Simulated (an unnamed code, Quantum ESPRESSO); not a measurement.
# honeycomb SnS, 2 layers, AB' stacking: response to a perpendicular field, part 4 of 6

How does honeycomb SnS, 2 layers, AB' stacking respond to a gate-like field without added charge?

Quantum ESPRESSO 7.5; plane-wave DFT, PBE, GBRV ultrasoft pseudopotentials; geometry and cross-check by the unnamed code with PAW datasets.

So far. Step 5 (Band structure: no field): Along this path the valence top lies between K and Γ and the conduction bottom at M. Step 6 (Ground state: field 0.1 V/Å): The dipole goes from 0.1348 to 0.1885 e Å, 0.5363 e Å per V/Å.

## Step 7: Potential by pp.x

The input, f1.pot.in:

```
&inputpp
  prefix = 'f1'
  outdir = './out'
  filplot = 'f1.pot.dat'
  plot_num = 11
/
```

Launch:

```
> OMP_NUM_THREADS=1 mpirun -n 4 pp.x -in f1.pot.in > f1.pot.out
```

Read from the output:

* slope of the potential above: 0.1001 eV/Å
* upper vacuum line continued to the top atoms, over the valence top: 4.112 eV
* slope of the potential below: 0.09999 eV/Å
* lower vacuum line continued to the bottom atoms, over the valence top: 6.344 eV

The slope in the vacuum is 0.100 eV/Å for an applied 0.10 V/Å, as it should be.

## Step 8: SCF with pw.x: field 0.2 V/Å

The input, f2.in:

```
&control
  prefix = 'f2'
  outdir = './out'
  pseudo_dir = './pseudo'
  calculation = 'scf'
  tprnfor = .true.
  tefield = .true.
  dipfield = .true.
/
&system
  ibrav = 0
  nat = 4
  ntyp = 2
  ecutwfc = 40
  ecutrho = 200
  occupations = 'smearing'
  smearing = 'fd'
  degauss = 0.004
  edir = 3
  emaxpos = 0.97
  eopreg = 0.04
  eamp = 0.00388938
/
&electrons
  conv_thr = 1e-09
  mixing_beta = 0.4
  electron_maxstep = 120
  mixing_mode = 'plain'
  startingpot = 'file'
/
ATOMIC_SPECIES
  S   32.0600  s_pbe_v1.4.uspp.F.UPF
  Sn  118.7100  sn_pbe_v1.4.uspp.F.UPF
CELL_PARAMETERS angstrom
  3.73292319772542 0.00000000000000 -0.00000000000000
  -1.86646159886271 3.23280631960645 -0.00000000000000
  -0.00000000000000 -0.00000000000000 23.22000000000000
ATOMIC_POSITIONS crystal
  S   0.666666666667 0.333333333333 0.372253343987
  Sn  0.333333333333 0.666666666667 0.435110463538
  S   0.666666666667 0.333333333333 0.564579380667
  Sn  -0.000000000000 -0.000000000000 0.628056811809
K_POINTS automatic
  12 12 1 0 0 0
```

Launch:

```
> cp -r out/f0.save out/f2.save
> OMP_NUM_THREADS=1 mpirun -n 4 pw.x -nk 4 -in f2.in > f2.out
```

Output:

```text
[banner, memory and clock lines left out]
Program PWSCF v.7.5 starts
[...]
number of electrons       =        40.00
     number of Kohn-Sham states=           24
     kinetic-energy cutoff     =      40.0000  Ry
     charge density cutoff     =     200.0000  Ry
[...]
number of k points=    74  Fermi-Dirac smearing, width (Ry)=  0.0040
[...]
Dense  grid:    90185 G-vectors     FFT dimensions: (  32,  32, 200)
[...]
The initial density is read from file :
[...]
negative rho (up, down):  5.280E-05 0.000E+00
[...]
Starting wfcs are   26 randomized atomic wfcs
[...]
negative rho (up, down):  5.263E-05 0.000E+00
[...]
estimated scf accuracy    <       0.04981227 Ry
[...]
negative rho (up, down):  5.159E-05 0.000E+00
[...]
estimated scf accuracy    <       2.64453613 Ry
[...]
negative rho (up, down):  5.154E-05 0.000E+00
[...]
estimated scf accuracy    <       0.00981889 Ry
[...]
negative rho (up, down):  5.211E-05 0.000E+00
[...]
estimated scf accuracy    <       0.00778214 Ry
[...]
negative rho (up, down):  5.235E-05 0.000E+00
[...]
estimated scf accuracy    <       0.00360151 Ry
[...]
negative rho (up, down):  5.254E-05 0.000E+00
[...]
estimated scf accuracy    <       0.00257545 Ry
[...]
negative rho (up, down):  5.289E-05 0.000E+00
[...]
estimated scf accuracy    <       0.00178006 Ry
[...]
negative rho (up, down):  5.314E-05 0.000E+00
[...]
estimated scf accuracy    <       0.00058927 Ry
[...]
negative rho (up, down):  5.316E-05 0.000E+00
[...]
estimated scf accuracy    <       0.00012636 Ry
[...]
negative rho (up, down):  5.332E-05 0.000E+00
[...]
estimated scf accuracy    <       0.00010194 Ry
[...]
negative rho (up, down):  5.336E-05 0.000E+00
[...]
estimated scf accuracy    <       0.00000612 Ry
[...]
negative rho (up, down):  5.335E-05 0.000E+00
[...]
estimated scf accuracy    <       0.00000022 Ry
[...]
negative rho (up, down):  5.336E-05 0.000E+00
[...]
estimated scf accuracy    <       0.00000015 Ry
[...]
negative rho (up, down):  5.336E-05 0.000E+00
[...]
estimated scf accuracy    <       0.00000001 Ry
[...]
negative rho (up, down):  5.336E-05 0.000E+00
[...]
estimated scf accuracy    <          3.0E-09 Ry
[...]
negative rho (up, down):  5.336E-05 0.000E+00
[...]
Computed dipole along edir(3) :
        Dipole                0.4574 Ry au,          1.1625 Debye
        Dipole field          0.0030 Ry au,
        E field amplitude [Ha a.u.]:  3.8894E-03
        Potential amp.        0.0716 Ry
        Total length         42.1243 bohr
[...]
the Fermi energy is    -0.1326 ev
!    total energy              =    -366.77050646 Ry
     estimated scf accuracy    <          6.9E-11 Ry
     smearing contrib. (-TS)   =      -0.00000415 Ry
     internal energy E=F+TS    =    -366.77050231 Ry
[...]
one-electron contribution =   -1565.12333787 Ry
     hartree contribution      =     794.86290194 Ry
     xc contribution           =    -102.78900154 Ry
     ewald contribution        =     506.28110278 Ry
     electric field correction =      -0.00216762 Ry
     convergence has been achieved in  16 iterations
     negative rho (up, down):  5.336E-05 0.000E+00
[...]
Total force =     0.006179     Total SCF correction =     0.000019
[...]
```

Numbers from this step:

| Property | Result |
| --- | --- |
| free energy | -4990.1670 eV |
| Fermi energy | -0.1326 eV |
| dipole along the normal | 0.2420 e·Å |
| valence top, on the run's zero | -0.5878 eV |
| conduction bottom, on the run's zero | 0.2528 eV |
| gap by band count | 0.8405 eV |

The dipole goes from 0.1348 to 0.2420 e Å, 0.5359 e Å per V/Å.

## Step 9: Potential by pp.x

The input, f2.pot.in:

```
&inputpp
  prefix = 'f2'
  outdir = './out'
  filplot = 'f2.pot.dat'
  plot_num = 11
/
```

Launch:

```
> OMP_NUM_THREADS=1 mpirun -n 4 pp.x -in f2.pot.in > f2.pot.out
```

Numbers from this step:

```
slope of the potential above                                          : 0.2001 eV/Å
upper vacuum line continued to the top atoms, over the valence top    : 3.996 eV
slope of the potential below                                          : 0.2000 eV/Å
lower vacuum line continued to the bottom atoms, over the valence top : 6.437 eV
```

The slope in the vacuum is 0.200 eV/Å for an applied 0.20 V/Å, as it should be.

## Step 10: Band structure: field 0.2 V/Å

The input, f2.bands.in:

```
&control
  prefix = 'f2.bands'
  outdir = './out'
  pseudo_dir = './pseudo'
  calculation = 'bands'
  tefield = .true.
  dipfield = .true.
/
&system
  ibrav = 0
  nat = 4
  ntyp = 2
  ecutwfc = 40
  ecutrho = 200
  occupations = 'smearing'
  smearing = 'fd'
  degauss = 0.004
  edir = 3
  emaxpos = 0.97
  eopreg = 0.04
  eamp = 0.00388938
  nbnd = 26
/
&electrons
  conv_thr = 1e-07
  mixing_beta = 0.4
  electron_maxstep = 120
  mixing_mode = 'local-TF'
/
ATOMIC_SPECIES
  S   32.0600  s_pbe_v1.4.uspp.F.UPF
  Sn  118.7100  sn_pbe_v1.4.uspp.F.UPF
CELL_PARAMETERS angstrom
  3.73292319772542 0.00000000000000 -0.00000000000000
  -1.86646159886271 3.23280631960645 -0.00000000000000
  -0.00000000000000 -0.00000000000000 23.22000000000000
ATOMIC_POSITIONS crystal
  S   0.666666666667 0.333333333333 0.372253343987
  Sn  0.333333333333 0.666666666667 0.435110463538
  S   0.666666666667 0.333333333333 0.564579380667
  Sn  -0.000000000000 -0.000000000000 0.628056811809
K_POINTS crystal_b
4
  0.0000000000 0.0000000000 0.0000000000 14
  0.5000000000 0.0000000000 0.0000000000 14
  0.3333333333 0.3333333333 0.0000000000 14
  0.0000000000 0.0000000000 0.0000000000 1
```

Launch:

```
> cp -r out/f2.save out/f2.bands.save
> cp out/f2.xml out/f2.bands.xml
> OMP_NUM_THREADS=1 mpirun -n 4 pw.x -nk 4 -in f2.bands.in > f2.bands.out
```

Output:

```text
[banner, memory and clock lines left out]
Program PWSCF v.7.5 starts
[citation notice left out]

[...]
bravais-lattice index     =            0
     lattice parameter (alat)  =       7.0542  a.u.
     unit-cell volume          =    1890.9827 (a.u.)^3
     number of atoms/cell      =            4
     number of atomic types    =            2
     number of electrons       =        40.00
     number of Kohn-Sham states=           26
     kinetic-energy cutoff     =      40.0000  Ry
     charge density cutoff     =     200.0000  Ry
     Exchange-correlation=  SLA  PW   PBX  PBC
                           (   1   4   3   4   0   0   0)

[...]
PseudoPot. # 1 for S  read from file:
     ./pseudo/s_pbe_v1.4.uspp.F.UPF
     Pseudo is Ultrasoft + core correction, Zval =  6.0
     Generated by new atomic code, or converted to UPF format
     Using radial grid of  907 points,  6 beta functions with:
                l(1) =   0
                l(2) =   0
                l(3) =   1
                l(4) =   1
                l(5) =   2
                l(6) =   2
     Q(r) pseudized with  8 coefficients,  rinner =    1.300   1.300   1.300
                                                       1.300   1.300

     PseudoPot. # 2 for Sn read from file:
     ./pseudo/sn_pbe_v1.4.uspp.F.UPF
     Pseudo is Ultrasoft + core correction, Zval = 14.0
     Generated by new atomic code, or converted to UPF format
     Using radial grid of  891 points,  6 beta functions with:
                l(1) =   0
                l(2) =   0
                l(3) =   1
                l(4) =   1
                l(5) =   2
                l(6) =   2
     Q(r) pseudized with  8 coefficients,  rinner =    1.350   1.350   1.350
                                                       1.350   1.350

     atomic species   valence    mass     pseudopotential
     S                 6.00    32.06000     S ( 1.00)
     Sn               14.00   118.71000     Sn( 1.00)

     No symmetry found

[...]
number of k points=    43  Fermi-Dirac smearing, width (Ry)=  0.0040
[...]
Dense  grid:    90185 G-vectors     FFT dimensions: (  32,  32, 200)

     Smooth grid:    64599 G-vectors     FFT dimensions: (  30,  30, 180)

     The potential is recalculated from file :
     ./out/f2.bands.save/charge-density

     negative rho (up, down):  5.336E-05 0.000E+00

     Adding external electric field

     Computed dipole along edir(3) :
        Dipole                0.4574 Ry au,          1.1625 Debye
        Dipole field          0.0030 Ry au,

        E field amplitude [Ha a.u.]:  3.8894E-03
        Potential amp.        0.0716 Ry
        Total length         42.1243 bohr

     Starting wfcs are   26 randomized atomic wfcs

     Band Structure Calculation
     Davidson diagonalization with overlap

     ethr =  2.50E-10,  avg # of iterations = 49.2

     End of band structure calculation

          k = 0.0000 0.0000 0.0000 (  8027 PWs)   bands (ev):

   -22.1401 -22.1401 -22.0437 -22.0396 -22.0396 -21.3209 -21.3209 -21.2272
   -21.2221 -21.2221 -14.4991 -13.6214  -7.6915  -6.4718  -2.4942  -2.3564
    -2.3564  -1.4848  -1.4848  -0.7545   0.9915   2.4086   3.6251   3.6251
     3.8572   4.5036

          k = 0.0357 0.0206 0.0000 (  8025 PWs)   bands (ev):

   -22.1404 -22.1394 -22.0434 -22.0400 -22.0397 -21.3212 -21.3202 -21.2269
   -21.2225 -21.2222 -14.4871 -13.6093  -7.6828  -6.4687  -2.5599  -2.3730
    -2.3630  -1.5813  -1.5015  -0.7240   1.0618   2.4578   3.5604   3.6377
     3.8783   4.4077

[...]
```

Read from the output:

```
valence top, on the run's zero : -0.5866 eV
gap by band count              : 0.8393 eV
```

Band numbers count within the set of bands kept for display. Electronic bands along the path, in eV, zero at the highest filled level of the SCF mesh; v1 is the highest filled band, c1 the lowest empty one:

| point | v4 | v3 | v2 | v1 | c1 | c2 | c3 | c4 |
| --- | --- | --- | --- | --- | --- | --- | --- | --- |
| Γ | -1.77 | -0.90 | -0.90 | -0.17 | 1.58 | 3.00 | 4.21 | 4.21 |
| halfway | -2.35 | -1.48 | -1.46 | -0.18 | 1.81 | 2.60 | 3.50 | 4.33 |
| M | -2.82 | -2.05 | -1.95 | -0.80 | 0.84 | 2.10 | 2.98 | 4.03 |
| halfway | -3.09 | -2.42 | -1.86 | -0.75 | 1.24 | 2.18 | 3.32 | 3.63 |
| K | -3.49 | -2.31 | -1.70 | -0.90 | 1.29 | 2.00 | 2.63 | 4.44 |
| halfway | -2.82 | -2.08 | -1.39 | -0.20 | 2.01 | 2.99 | 3.48 | 3.78 |
| Γ | -1.77 | -0.90 | -0.90 | -0.17 | 1.58 | 3.00 | 4.21 | 4.21 |

Upper empty bands that drop with the field can be states of the vacuum, held by the sawtooth; they depend on the cell's width.

Along this path the valence top lies between K and Γ and the conduction bottom at M.

## Step 11: SCF with pw.x: field -0.2 V/Å

f3.in, as its differences from the input of step 8:

```diff
@@ -1,3 +1,3 @@
 &control
-  prefix = 'f2'
+  prefix = 'f3'
   outdir = './out'
@@ -21,3 +21,3 @@
   eopreg = 0.04
-  eamp = 0.00388938
+  eamp = -0.00388938
 /
```

Launch:

```
> cp -r out/f0.save out/f3.save
> OMP_NUM_THREADS=1 mpirun -n 4 pw.x -nk 4 -in f3.in > f3.out
```

Output:

```text
[banner, memory and clock lines left out]
Program PWSCF v.7.5 starts
[...]
number of electrons       =        40.00
     number of Kohn-Sham states=           24
     kinetic-energy cutoff     =      40.0000  Ry
     charge density cutoff     =     200.0000  Ry
[...]
number of k points=    74  Fermi-Dirac smearing, width (Ry)=  0.0040
[...]
Dense  grid:    90185 G-vectors     FFT dimensions: (  32,  32, 200)
[...]
The initial density is read from file :
[...]
negative rho (up, down):  5.280E-05 0.000E+00
[...]
Starting wfcs are   26 randomized atomic wfcs
[...]
negative rho (up, down):  4.848E-05 0.000E+00
[...]
estimated scf accuracy    <       0.13694320 Ry
[...]
negative rho (up, down):  4.811E-05 0.000E+00
[...]
estimated scf accuracy    <       2.97041067 Ry
[...]
negative rho (up, down):  4.834E-05 0.000E+00
[...]
estimated scf accuracy    <       0.00370004 Ry
[...]
negative rho (up, down):  4.902E-05 0.000E+00
[...]
estimated scf accuracy    <       0.00029782 Ry
[...]
negative rho (up, down):  4.940E-05 0.000E+00
[...]
estimated scf accuracy    <       0.00012974 Ry
[...]
negative rho (up, down):  5.062E-05 0.000E+00
[...]
estimated scf accuracy    <       0.00007506 Ry
[...]
negative rho (up, down):  5.091E-05 0.000E+00
[...]
estimated scf accuracy    <       0.00002815 Ry
[...]
negative rho (up, down):  5.119E-05 0.000E+00
[...]
estimated scf accuracy    <       0.00000632 Ry
[...]
negative rho (up, down):  5.142E-05 0.000E+00
[...]
estimated scf accuracy    <       0.00000213 Ry
[...]
negative rho (up, down):  5.140E-05 0.000E+00
[...]
estimated scf accuracy    <       0.00000064 Ry
[...]
negative rho (up, down):  5.141E-05 0.000E+00
[...]
estimated scf accuracy    <       0.00000004 Ry
[...]
negative rho (up, down):  5.142E-05 0.000E+00
[...]
estimated scf accuracy    <       0.00000005 Ry
[...]
negative rho (up, down):  5.143E-05 0.000E+00
[...]
estimated scf accuracy    <          3.6E-09 Ry
[...]
negative rho (up, down):  5.143E-05 0.000E+00
[...]
Computed dipole along edir(3) :
        Dipole                0.0506 Ry au,          0.1285 Debye
        Dipole field          0.0003 Ry au,
        E field amplitude [Ha a.u.]: -3.8894E-03
        Potential amp.       -0.3560 Ry
        Total length         42.1243 bohr
[...]
the Fermi energy is    -0.2817 ev
!    total energy              =    -366.76654672 Ry
     estimated scf accuracy    <          1.0E-09 Ry
     smearing contrib. (-TS)   =      -0.00001341 Ry
     internal energy E=F+TS    =    -366.76653332 Ry
[...]
one-electron contribution =   -1565.11560395 Ry
     hartree contribution      =     794.84773882 Ry
     xc contribution           =    -102.78018137 Ry
     ewald contribution        =     506.28110278 Ry
     electric field correction =       0.00041040 Ry
     convergence has been achieved in  14 iterations
     negative rho (up, down):  5.143E-05 0.000E+00
[...]
Total force =     0.005042     Total SCF correction =     0.000173
[...]
```

This step gave:

```
free energy                          : -4990.1131 eV
energy at zero smearing              : -4990.1130 eV
Fermi energy                         : -0.2817 eV
dipole along the normal              : 0.02675 e·Å
valence top, on the run's zero       : -0.6660 eV
conduction bottom, on the run's zero : 0.03059 eV
gap by band count                    : 0.6966 eV
```

The dipole goes from 0.1348 to 0.0268 e Å, 0.5405 e Å per V/Å.

## Step 12: Potential by pp.x

The input, f3.pot.in:

```
&inputpp
  prefix = 'f3'
  outdir = './out'
  filplot = 'f3.pot.dat'
  plot_num = 11
/
```

Launch:

```
> OMP_NUM_THREADS=1 mpirun -n 4 pp.x -in f3.pot.in > f3.pot.out
```

This step gave:

- slope of the potential above: -0.1997 eV/Å
- upper vacuum line continued to the top atoms, over the valence top: 4.480 eV
- slope of the potential below: -0.2000 eV/Å
- lower vacuum line continued to the bottom atoms, over the valence top: 6.071 eV

The slope in the vacuum is -0.200 eV/Å for an applied -0.20 V/Å, as it should be.

Each curve counts from the valence top of its own run.

The potential energy (potential at 0 V/Å) oscillates, so the rows of the table below give means over windows of 2 Å about each position, cut where the curve ends. Its maxima inside the range that stand out by 2 % of the span (Å: eV): 1.4: 6.25, 9.3: -5.03, 11.8: 3.97, 13.7: -5.79. Its minima: 8.7: -8.62, 10.1: -11.8, 13.1: -9.47, 14.5: -12.6.

The runs together. The potential energy by z; means over each step:

| z (Å) | potential at 0 V/Å (eV) | potential at 0.1 V/Å (eV) | potential at 0.2 V/Å (eV) | potential at -0.2 V/Å (eV) |
| --- | --- | --- | --- | --- |
| 0 | 6.19 | 5.52 | 4.84 | 7.55 |
| 2 | 6.25 | 5.68 | 5.11 | 7.40 |
| 4 | 6.25 | 5.88 | 5.51 | 7.00 |
| 6 | 6.21 | 6.04 | 5.87 | 6.56 |
| 8 | -0.495 | -0.525 | -0.554 | -0.438 |
| 10 | -7.43 | -7.44 | -7.45 | -7.42 |
| 12 | 0.853 | 0.872 | 0.891 | 0.816 |
| 14 | -9.29 | -9.25 | -9.22 | -9.36 |
| 16 | 1.11 | 1.18 | 1.25 | 0.979 |
| 18 | 4.21 | 4.43 | 4.66 | 3.77 |
| 20 | 4.23 | 4.65 | 5.08 | 3.40 |
| 22 | 4.36 | 4.89 | 5.42 | 3.31 |

(Continued in part 5 of 6.)

[Logs are printed without paths, hosts, clocks, repeated set-up lines and the standing remarks that a program may print on its own settings, such as how far it seeks lower states.]

[Hosts, paths, dates, database ids (printed as entryN), source tags and the programs' standing remarks are cut or masked in the printed files.]

[Maps of the electrostatic potential energy from the unnamed code leave out the sawtooth potential of an applied field or a dipole correction, so their vacuum need not be flat; planar profiles and work functions include it.]
